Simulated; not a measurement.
# Simulated STM of Cr(100)-p(2x2)-C, hollow site, part 2 of 3

What would an STM show on Cr(100)-p(2x2)-C, hollow site at several biases?

Plane-wave DFT, PBE-D3(BJ), built-in PAW (the session's first sound run).

So far, work function, upper face (eV): step 2 (relaxation) 4.18.

**3. Band densities for the images**

This step: plane-wave DFT, PBE-D3(BJ), built-in PAW; Tersoff-Hamann images.

In the Tersoff-Hamann model the current follows the density of the states between the Fermi level and the bias, at the tip's place. That density is a faint tail, so the mesh is dense, empty bands are added and converged tightly, and narrow windows give the spectrum.

Contents of input.yaml:

```yaml
crystal:
  lattice:
    - [5.76, 0.0, 0.0]
    - [0.0, 5.76, 0.0]
    - [0.0, 0.0, 23.5725269226]
  atoms:
    - { symbol: Cr, position: [0.0, 0.0, 0.3605892583], spin: 2.0 }
    - { symbol: Cr, position: [0.0, 0.5, 0.3605892583], spin: 2.0 }
    - { symbol: Cr, position: [0.5, 0.0, 0.3605892583], spin: 2.0 }
    - { symbol: Cr, position: [0.5, 0.5, 0.3605892583], spin: 2.0 }
    - { symbol: Cr, position: [0.25, 0.25, 0.4216773209], spin: -2.0 }
    - { symbol: Cr, position: [0.25, 0.75, 0.4216773209], spin: -2.0 }
    - { symbol: Cr, position: [0.75, 0.25, 0.4216773209], spin: -2.0 }
    - { symbol: Cr, position: [0.75, 0.75, 0.4216773209], spin: -2.0 }
    - { symbol: Cr, position: [-0.001830051, -0.001830051, 0.4820434455], spin: 2.0 }
    - { symbol: Cr, position: [-0.001830051, 0.501830051, 0.4820434455], spin: 2.0 }
    - { symbol: Cr, position: [0.501830051, -0.001830051, 0.4820434455], spin: 2.0 }
    - { symbol: Cr, position: [0.501830051, 0.501830051, 0.4820434455], spin: 2.0 }
    - { symbol: Cr, position: [0.25, 0.25, 0.5376326731], spin: -2.0 }
    - { symbol: Cr, position: [0.25, 0.75, 0.5444278831], spin: -2.0 }
    - { symbol: Cr, position: [0.75, 0.25, 0.5444278831], spin: -2.0 }
    - { symbol: Cr, position: [0.75, 0.75, 0.5443334519], spin: -2.0 }
    - { symbol: Cr, position: [0.009451708, 0.009451708, 0.6020652151], spin: 2.0 }
    - { symbol: Cr, position: [0.009451708, 0.490548292, 0.6020652151], spin: 2.0 }
    - { symbol: Cr, position: [0.490548292, 0.009451708, 0.6020652151], spin: 2.0 }
    - { symbol: Cr, position: [0.490548292, 0.490548292, 0.6020652151], spin: 2.0 }
    - { symbol: C, position: [0.25, 0.25, 0.6248998558] }
magnetization:
  spin_polarized: true
kpoints:
  mp_grid: { grid: [10, 10, 1] }
hamiltonian:
  xc: pbe
  dispersion: d3bj
scf:
  occupations: { method: fermi_dirac, width: 0.05 }
  convergence: { dr2_threshold: 1.0e-09 }
  n_extra_bands: 39
efield:
  axis: 3
  dipole_correction: true
  ramp_position: 0.97
  ramp_width: 0.06
output:
  band_densities:
    - { e_range: [-0.05, 0] }
    - { e_range: [-0.4, 0] }
    - { e_range: [-1.2, 0] }
    - { e_range: [0, 0.05] }
    - { e_range: [0, 0.4] }
    - { e_range: [0, 1.2] }
    - { e_range: [-2.0, -1.8] }
    - { e_range: [-1.8, -1.6] }
    - { e_range: [-1.6, -1.4] }
    - { e_range: [-1.4, -1.2] }
    - { e_range: [-1.2, -1.0] }
    - { e_range: [-1.0, -0.8] }
    - { e_range: [-0.8, -0.6] }
    - { e_range: [-0.6, -0.4] }
    - { e_range: [-0.4, -0.2] }
    - { e_range: [-0.2, 0.0] }
    - { e_range: [0.0, 0.2] }
    - { e_range: [0.2, 0.4] }
    - { e_range: [0.4, 0.6] }
    - { e_range: [0.6, 0.8] }
    - { e_range: [0.8, 1.0] }
    - { e_range: [1.0, 1.2] }
    - { e_range: [1.2, 1.4] }
    - { e_range: [1.4, 1.6] }
    - { e_range: [1.6, 1.8] }
    - { e_range: [1.8, 2.0] }
  band_residual_tolerance: 0.0001
  dos: { projected: true, e_range: [-5, 4] }
  write_potential: true
  write_density: true
  volumetric_format: npy
```

The run is started by

```
$ dft run input.yaml --threads 4 --pin off --max-ram 12288MiB --backend cpu --events-out ev --progress --plain --runs-dir out
```

Numbers of over 12 decimals in the logs are rounded to 6 here.

The program printed:

```text
Warning: the band count 181 (scf.n_extra_bands) hosts the net moment |M| = 8.0000 μB (N_el = 284) but caps the reachable moment at 2·n_bands − N_el = 78.0000 μB, below the 195 bands that the automatic rule leaves for it — a moment growing past the seed, or the majority channel's smearing tail, pins there with fewer empty majority states than that count leaves; raise or omit scf.n_extra_bands unless the cap is intended
[...]
Crystal: 21 atoms, lattice volume = 782.080 Å³
Basis set: ecut = 420 eV, 15363 PW (Γ)
Bands: 181, of which v1, the nominal top of the filled ones, is band 142 counted from 1 (141 counted from 0)
Symmetry: 8 space group operations
k-points: 21 of 100
[...]
Starting moments: Σ|m| = 40 μB on 20 of 21 sites
[...]
SCF iter   1: F=—  HF=-67846.987276 eV  |F-HF|=—  |Δ(HF+E_count)|=         —  Δρ=7.75e-2 (↑7.75e-2 ↓7.51e-2)  dr2=1.62e2  dr2_m=1.24e1  M=8.158 μB ∫|m|=20.514 μB  β_m=1.00  ethr=3.10e-3  p=-0.000 e·Å  D=-1.12e-6 V/Å  ΔV_dip=0.00 eV  dr2_dipole=4.87e0  V_vac-E_F(+/−)=6.48/6.48 eV  ⟨swp⟩=9.5  Hψ=37652  notcnv=0  defer=2
[...]
SCF iter  18: F=-67800.566645 eV  HF=-67800.566645 eV  |F-HF|=7.71e-10  |Δ(HF+E_count)|=   1.19e-9  Δρ=1.64e-7 (↑6.35e-8 ↓1.64e-7)  dr2=4.14e-10  dr2_m=5.16e-11  M=13.712 μB ∫|m|=38.338 μB  ethr=1.00e-12  p=-0.091 e·Å  D=-2.11e-2 V/Å  ΔV_dip=0.50 eV  dr2_dipole=2.49e-11  V_vac-E_F(+/−)=4.17/3.68 eV  ⟨swp⟩=15.6  Hψ=32439  notcnv=0
SCF 1 converged in 18 iterations: F = -67800.566645 eV  dr2 = 4.14e-10
[...]
NSCF: frozen V_eff on 21 k-points
efield: sawtooth ramp at fractional position 0.9700 (kept from the solve that this one continues, or follows in the run), width 0.0600; the density the first Hamiltonian is built on has a dipole p = -0.091 e·Å; the dipole correction subtracts the counter field D = -2.11e-2 V/Å, which shifts the + side's vacuum level by +0.50 eV against the − side's; the planar-averaged density in the ramp window peaks in size at 7.8e-6 e/Å³
SCF converged after 18 iterations
Magnetization: 13.7120 μB (148.8560 up, 135.1440 down)
Absolute magnetization: 38.3379 μB (∫|ρ↑−ρ↓|, with the PAW one-centre terms)
[...]
Per-site moments (μB) at R_I (Å): [(2.584394, 1.028838), (2.584394, 1.028838), (2.584394, 1.028838), (2.584394, 1.028838), (-1.514150, 1.028838), (-1.482265, 1.024820), (-1.482265, 1.024820), (-1.470031, 1.019767), (1.155334, 1.004099), (1.155334, 1.004099), (1.155334, 1.004099), (1.155334, 1.004099), (-1.004684, 0.848557), (-1.341715, 1.010337), (-1.341715, 1.010337), (-1.338016, 1.030648), (1.743148, 0.838226), (1.743148, 0.838226), (1.743148, 0.838226), (1.743148, 0.838226), (-0.183540, 0.838226)]
Free energy (F): -67800.566645 eV
[...]
Internal energy: -67800.464282 eV  (E = F + TS)
E sigma→0 (E₀):  -67800.515463 eV
Entropy (-TS):   -0.102362 eV (-4.874 meV/atom)
Fermi energy:    3.225609 eV
Dipole field:    D = -0.021118 V/Å  (p = -0.091272 e·Å, saw-weighted, corrected)
Work function:   Φ+ = 4.1739 eV   Φ− = 3.6761 eV
[...]
--- Band table (eV; the first three rows and the last of 42) ---
  k-point 0 ↑: bands = [... 138 lower, 2.4836, 2.8727, 2.8750, 3.0186, 3.0595, 3.0676, 3.0885, 3.1257, ... 35 higher]
  k-point 1 ↑: bands = [... 138 lower, 2.5312, 2.8973, 2.8977, 2.9397, 2.9435, 3.0577, 3.1335, 3.1368, ... 35 higher]
  k-point 2 ↑: bands = [... 138 lower, 2.6211, 2.6834, 2.7352, 2.8495, 2.8566, 2.9582, 3.0083, 3.0957, ... 35 higher]
  k-point 20 ↓: bands = [... 138 lower, 4.0444, 4.0836, 4.1288, 4.1288, 4.1547, 4.2511, 4.2553, 4.3412, ... 35 higher]
--- Band densities, each state counted as filled ---
  window                                       electrons  max residual (eV)  cut levels
  e_range: [-0.05, 0]                0.340000 + 0.200000             2.5e-6           0
  e_range: [-0.4, 0]                 4.140000 + 1.490000             2.5e-6           0
  e_range: [-1.2, 0]               17.770000 + 11.880000             2.5e-6           0
  e_range: [0, 0.05]                 0.460000 + 0.140000             2.4e-6           0
  e_range: [0, 0.4]                  4.220000 + 2.010000             1.3e-5           0
  e_range: [0, 1.2]                17.500000 + 18.530000             2.8e-5           0
  e_range: [-2, -1.8]                4.390000 + 3.230000             1.4e-6           0
  e_range: [-1.8, -1.6]              3.680000 + 3.010000             2.0e-6           0
  e_range: [-1.6, -1.4]              3.830000 + 2.880000             2.1e-6           0
  e_range: [-1.4, -1.2]              3.350000 + 3.990000             2.1e-6           0
  e_range: [-1.2, -1]                3.930000 + 3.110000             2.2e-6           0
  e_range: [-1, -0.8]                4.640000 + 3.070000             2.2e-6           0
  e_range: [-0.8, -0.6]              2.820000 + 2.730000             2.1e-6           0
  e_range: [-0.6, -0.4]              2.240000 + 1.480000             2.0e-6           0
  e_range: [-0.4, -0.2]              2.520000 + 0.570000             2.1e-6           0
  e_range: [-0.2, 0]                 1.620000 + 0.920000             2.5e-6           0
  e_range: [0, 0.2]                  1.840000 + 0.780000             6.5e-6           0
  e_range: [0.2, 0.4]                2.380000 + 1.230000             1.3e-5           0
  e_range: [0.4, 0.6]                2.590000 + 2.050000             4.9e-5           0
  e_range: [0.6, 0.8]                1.980000 + 2.580000             3.8e-5           0
  e_range: [0.8, 1]                  2.930000 + 5.030000             4.2e-5           0
  e_range: [1, 1.2]                  5.780000 + 6.860000             2.8e-5           0
  e_range: [1.2, 1.4]                4.750000 + 5.680000             5.6e-6           0
  e_range: [1.4, 1.6]                4.530000 + 5.310000             4.6e-6           0
  e_range: [1.6, 1.8]                2.600000 + 4.280000             4.5e-6           0
  e_range: [1.8, 2]                  2.600000 + 4.220000             4.1e-6           0
```

The job ended after 16 min (4 threads of Arm Neoverse V1, shared host; peak memory 7 GiB).

The column dr2 measures how far the density is from self-consistency, as an energy; F and HF (Harris–Foulkes) agree once it is small.

This step gave:

```
energy at zero smearing        : -67800.5155 eV
total moment                   : 13.71 μB
work function, upper face      : 4.174 eV
work function, lower face      : 3.676 eV
dipole along the normal        : -0.09127 e·Å
decay constant at -0.05 V      : 1.085 Å⁻¹
decay constant at -0.4 V       : 1.088 Å⁻¹
decay constant at -1.2 V       : 1.129 Å⁻¹
decay constant at +0.05 V      : 1.121 Å⁻¹
decay constant at +0.4 V       : 1.071 Å⁻¹
decay constant at +1.2 V       : 1.035 Å⁻¹
step between the vacuum levels : 0.4978 eV
```

Tip height over the top atom over a1 and a2. Constant current at the density 5.792e-06 e/Å^3, sample bias +0.05 V.

Ten even steps from '0' (2.54 Å) to '9' (3.07 Å):
```
99988888999999999999
99998889999999999999
99999899999999999999
99999899999999999999
99999899999999999999
99999899999999999999
99999899999999999999
99998889999999999999
99988888999999999999
99887778899999999999
98876667889999999999
88765556788999999999
87643334678899999998
76531113567889999988
76531013567888888888
76531113567889999988
87643334678899999998
88765556788999999999
98876667889999999999
99887778899999999999
```
Columns: a1 from 0 to 0.95; rows upwards: a2 from 0 to 0.95.

Tip height over the top atom over a1 and a2. Constant current at the density 7.766e-06 e/Å^3, sample bias +0.05 V, tip polarisation 0.4 along the up spin.

Ten even steps from '_' (2.56 Å) to '@' (3.07 Å):
```
@@@@@@%%%%%%%%%%@@@@@@@@@@@@@@@@@@@@@@@@
@@@@@@%%%%%%%%%%@@@@@@@@@@@@@@@@@@@@@@@@
@@@@@@%%%%%%%%%%@@@@@@@@@@@@@@@@@@@@@@@@
@@@@@@%%%%%%%%%%@@@@@@@@@@@@@@@@@@@@@@@@
@@@@@@%%%%%%%%%%@@@@@@@@@@@@@@@@@@@@@@@@
@@@@@@%%%%%%%%%%@@@@@@@@@@@@@@@@@@@@@@@@
@@@@@@%%%%%%%%%%@@@@@@@@@@@@@@@@@@@@@@@@
@@@@@@%%%%%%%%%%@@@@@@@@@@@@@@@@@@@@@@@@
@@@@@@%%%%%%%%%%@@@@@@@@@@@@@@@@@@@@@@@@
@@@@%%%%######%%%%@@@@@@@@@@@@@@@@@@@@@@
@@%%%%##******##%%%%@@@@@@@@@@@@@@@@@@@@
%%%%##**++==++**##%%%%@@@@@@@@@@@@@@@@@@
%%##**==--::--==**##%%%%%%%%%%%%%%%%%%%%
##**++--..__..--++**##%%%%%%%%%%%%%%%%%%
##**==::______::==**##%%%%%%%%%%%%%%%%%%
##**++--..__..--++**##%%%%%%%%%%%%%%%%%%
%%##**==--::--==**##%%%%%%%%%%%%%%%%%%%%
%%%%##**++==++**##%%%%@@@@@@@@@@@@@@@@@@
@@%%%%##******##%%%%@@@@@@@@@@@@@@@@@@@@
@@@@%%%%######%%%%@@@@@@@@@@@@@@@@@@@@@@
```
Columns: a1 from 0 to 0.95; rows upwards: a2 from 0 to 0.95.

Tip height over the top atom over a1 and a2. Constant current at the density 1.816e-05 e/Å^3, sample bias +1.2 V.

Ten even steps from '0' (4.25 Å) to '9' (4.59 Å):
```
87766666778899999998
88776667788999999999
88877777888999999999
98887778889999999999
98887778889999999999
98887778889999999999
88877777888999999999
88776667788999999999
87766666778899999998
76655555667888999888
66544344566788888887
65432223456778888877
54321112345677888776
54210001245667777766
53210001235667777766
54210001245667777766
54321112345677888776
65432223456778888877
66544344566788888887
76655555667888999888
```
Columns: a1 from 0 to 0.95; rows upwards: a2 from 0 to 0.95.

Tip height over the top atom over a1 and a2. Constant current at the density 4.443e-07 e/Å^3, sample bias -0.05 V, tip polarisation 0.4 along the up spin.

Ten even steps from '_' (4.35 Å) to '@' (4.58 Å):
```
++**####%%%%%%####**++++==----------==++
++****##########****++==--::::..::::--==
==++****######****++==--::....__....::--
==++++**********++++==--::..______..::--
==++++**********++++==--..__________..--
==++++**********++++==--::..______..::--
==++****######****++==--::....__....::--
++****##########****++==--::::..::::--==
++**####%%%%%%####**++++==----------==++
**####%%%%%%%%%%####**++++==========++++
####%%%%@@@@@@%%%%####****++++++++++****
##%%%%@@@@@@@@@@%%%%####****++++++****##
%%%%@@@@@@@@@@@@@@%%%%####**********####
%%@@@@@@@@@@@@@@@@@@%%%%####******####%%
%%@@@@@@@@@@@@@@@@@@%%%%####******####%%
%%@@@@@@@@@@@@@@@@@@%%%%####******####%%
%%%%@@@@@@@@@@@@@@%%%%####**********####
##%%%%@@@@@@@@@@%%%%####****++++++****##
####%%%%@@@@@@%%%%####****++++++++++****
**####%%%%%%%%%%####**++++==========++++
```
Columns: a1 from 0 to 0.95; rows upwards: a2 from 0 to 0.95.

Density over a1 and a2. Constant height 4.5 Å over the top atom, sample bias +1.2 V, tip polarisation 0.4 along the up spin.

Values in units of 1e-5 e/Å³, 12 rows by 16 columns, each cell a mean:
```
1.7 1.6 1.5 1.4 1.4 1.4 1.5 1.6 1.7 1.8 1.8 1.8 1.9 1.8 1.8 1.7
1.7 1.7 1.6 1.5 1.5 1.5 1.6 1.7 1.8 1.8 1.9 1.9 1.9 1.9 1.9 1.8
1.8 1.7 1.6 1.6 1.6 1.6 1.6 1.7 1.8 1.9 1.9 1.9 1.9 1.9 1.9 1.8
1.8 1.7 1.6 1.6 1.5 1.6 1.6 1.7 1.8 1.8 1.9 1.9 1.9 1.9 1.9 1.8
1.7 1.6 1.5 1.5 1.4 1.5 1.5 1.6 1.7 1.8 1.8 1.9 1.9 1.9 1.8 1.8
1.6 1.5 1.4 1.3 1.3 1.3 1.4 1.5 1.6 1.7 1.8 1.8 1.8 1.8 1.8 1.7
1.4 1.3 1.2 1.1 1.1 1.1 1.2 1.3 1.5 1.6 1.6 1.7 1.7 1.7 1.6 1.5
1.3 1.1 1.0 0.9 0.9 0.9 1.0 1.2 1.3 1.4 1.5 1.6 1.6 1.6 1.5 1.4
1.2 1.1 0.9 0.8 0.8 0.9 1.0 1.1 1.3 1.4 1.5 1.5 1.6 1.5 1.5 1.4
1.2 1.1 1.0 0.9 0.9 0.9 1.0 1.1 1.3 1.4 1.5 1.6 1.6 1.6 1.5 1.4
1.4 1.2 1.1 1.0 1.0 1.0 1.1 1.2 1.4 1.5 1.6 1.6 1.7 1.6 1.6 1.5
1.5 1.4 1.3 1.2 1.2 1.2 1.3 1.4 1.5 1.6 1.7 1.8 1.8 1.7 1.7 1.6
```
Columns: a1 from 0 to 0.95; rows upwards: a2 from 0 to 0.95.

Table of local density of states 4 A over the top atom by energy, zero at the Fermi level; values in e/(Å³ eV):

```tsv
energy (eV)	mean over the cell	over C (atom 21)	over Cr (atom 17)
-1.90	3.0e-6	2.9e-6	2.8e-6
-1.70	3.5e-6	3.1e-6	3.4e-6
-1.50	7.6e-6	6.0e-6	7.5e-6
-1.30	5.4e-6	5.5e-6	5.3e-6
-1.10	4.2e-6	3.4e-6	4.0e-6
-0.90	8.4e-6	6.6e-6	8.1e-6
-0.70	8.7e-6	1.0e-5	8.6e-6
-0.50	7.6e-6	7.7e-6	7.4e-6
-0.30	1.9e-5	2.6e-5	1.9e-5
-0.10	2.0e-5	2.0e-5	2.0e-5
-0.03	2.1e-5	2.4e-5	2.1e-5
0.03	1.3e-5	6.7e-6	1.3e-5
0.10	2.1e-5	1.1e-5	2.2e-5
0.30	3.7e-5	1.9e-5	3.9e-5
0.50	4.6e-5	1.3e-5	4.8e-5
0.70	7.6e-5	4.2e-5	7.8e-5
0.90	3.8e-5	2.5e-5	4.0e-5
1.10	3.8e-5	3.8e-5	3.9e-5
1.30	3.8e-5	3.6e-5	3.9e-5
1.50	5.2e-5	5.3e-5	5.5e-5
1.70	4.3e-5	3.9e-5	4.6e-5
```

Spin polarisation of the vacuum states at 4 A against energy, zero at the Fermi level:

```tsv
energy (eV)	mean over the cell	over C (atom 21)	over Cr (atom 17)
-1.90	0.198	-0.420	0.203
-1.70	0.748	0.491	0.778
-1.50	0.868	0.675	0.879
-1.30	0.434	0.391	0.450
-1.10	0.282	0.307	0.305
-0.90	0.354	0.531	0.383
-0.70	0.609	0.796	0.622
-0.50	0.667	0.805	0.682
-0.30	0.905	0.943	0.914
-0.10	0.645	0.714	0.658
-0.03	0.704	0.732	0.708
0.03	0.890	0.988	0.903
0.10	0.198	-0.155	0.236
0.30	-0.0433	-0.371	0.0175
0.50	-0.0725	-0.821	-0.0156
0.70	-0.625	-0.878	-0.592
0.90	-0.574	-0.792	-0.542
1.10	-0.694	-0.818	-0.686
1.30	-0.736	-0.620	-0.738
1.50	-0.597	-0.526	-0.603
1.70	-0.645	-0.257	-0.682
```

States from 0 to 0.05 eV. Table of planar mean of the window's density by height over the top atom:

```tsv
height over the top atom (Å)	planar mean of the window's density (e/Å³)
1.50	1.3e-4
1.75	8.0e-5
2.00	4.8e-5
2.25	2.9e-5
2.50	1.7e-5
2.75	9.9e-6
3.00	5.8e-6
3.25	3.4e-6
3.50	1.9e-6
3.75	1.1e-6
4.00	6.4e-7
4.25	3.6e-7
4.50	2.1e-7
4.75	1.2e-7
5.00	6.5e-8
5.25	3.7e-8
5.50	2.1e-8
5.75	1.2e-8
6.00	6.6e-9
6.25	3.7e-9
6.50	2.1e-9
6.75	1.2e-9
7.00	7.1e-10
```

Projected DOS per atom over height of the atomic layer and energy from the Fermi level. Layers: Cr4 Cr4 Cr4 Cr4 Cr4 C from below.

Ten even steps from '0' (0.13 states/eV) to '9' (3.56 states/eV), each cell a mean:
```
465650
689750
567650
311240
311130
210010
201020
321230
633350
643440
444441
544441
455640
343441
342322
243220
223200
123211
022213
001115
000003
000000
```
Columns: height of the atomic layer (Å) from 8.5 to 14.7 (not evenly spaced); rows upwards: energy from the Fermi level (eV) from -4.97 to 1.68.

Site moment by atom:

```tsv
atom	site moment (μB)
Cr1	2.58
Cr2	2.58
Cr3	2.58
Cr4	2.58
Cr5	-1.51
Cr6	-1.48
Cr7	-1.48
Cr8	-1.47
Cr9	1.16
Cr10	1.16
Cr11	1.16
Cr12	1.16
Cr13	-1.00
Cr14	-1.34
Cr15	-1.34
Cr16	-1.34
Cr17	1.74
Cr18	1.74
Cr19	1.74
Cr20	1.74
C21	-0.18
```

Spin density in the ca plane at fractional y = 0.250, with atoms of Cr and C within 0.2 Å of it.

Ten even steps from '0' (-1.8 e/Å³) to '9' (0.1 e/Å³), each cell a mean:
```
99999999999999999999999999999999999999999999
99999999988999999889999999999999999999999999
99999999754799997557999999999999999999999999
99999999610699997116999999999999999999999999
99999999754799998557999999999999999999999999
99999999988999999889999999999999999999999999
99999999999999999999999999999999999999999999
99999999999999999999999999999999999999999999
99999999999999999999999999999999999999999999
99999999877899998789999999999999999999999999
99999999721699996258999899999999999999999999
99999999721699996258999899999999999999999999
99999999877899998789999999999999999999999999
99999999999999999999999999999999999999999999
99999999999999999999999999999999999999999999
```
Columns run along c (16.0 Å, from fractional 0.27 to 0.95 of the cell), rows up along a (5.8 Å). Atoms in or near the plane, at fractional coordinates: Cr at (0.42, 0.25), Cr at (0.42, 0.75), Cr at (0.54, 0.25), Cr at (0.54, 0.75), C at (0.62, 0.25).

Band density in the ca plane at fractional y = 0.250, with atoms of Cr and C within 0.2 Å of it.

Ten steps, logarithmic in the rise over the least value, from '0' (0.00 × 1e-2 Å⁻³) to '9' (2.31 × 1e-2 Å⁻³), each cell a mean:
```
12334432233322212332222221110000000000000000
12333332345422212553222221100000000000000000
12223223577532224764222221100000000000000000
12222222699632235775212221100000000000000000
12223223577532224764222221100000000000000000
12333332345422212553222221100000000000000000
12334432233322212332222222110000000000000000
12344432223222223332223322110000000000000000
12334433333222234542124432110000000000000000
12233333456433446774135653210000000000000000
11223333588634458996236753210000000000000000
11223333588634458996236753210000000000000000
12233333456433446774135653210000000000000000
12334433333222234542124432110000000000000000
12344432223222223332223322110000000000000000
```
Columns run along c (16.0 Å, from fractional 0.27 to 0.95 of the cell), rows up along a (5.8 Å). Atoms in or near the plane, at fractional coordinates: Cr at (0.42, 0.25), Cr at (0.42, 0.75), Cr at (0.54, 0.25), Cr at (0.54, 0.75), C at (0.62, 0.25).

(Continued in part 3 of 3.)

[Logs are printed without paths, hosts, clocks, repeated set-up lines and the standing remarks that a program may print on its own settings, such as how far it seeks lower states.]

[Hosts, paths, dates, database ids (printed as entryN), source tags and the programs' standing remarks are cut or masked in the printed files.]
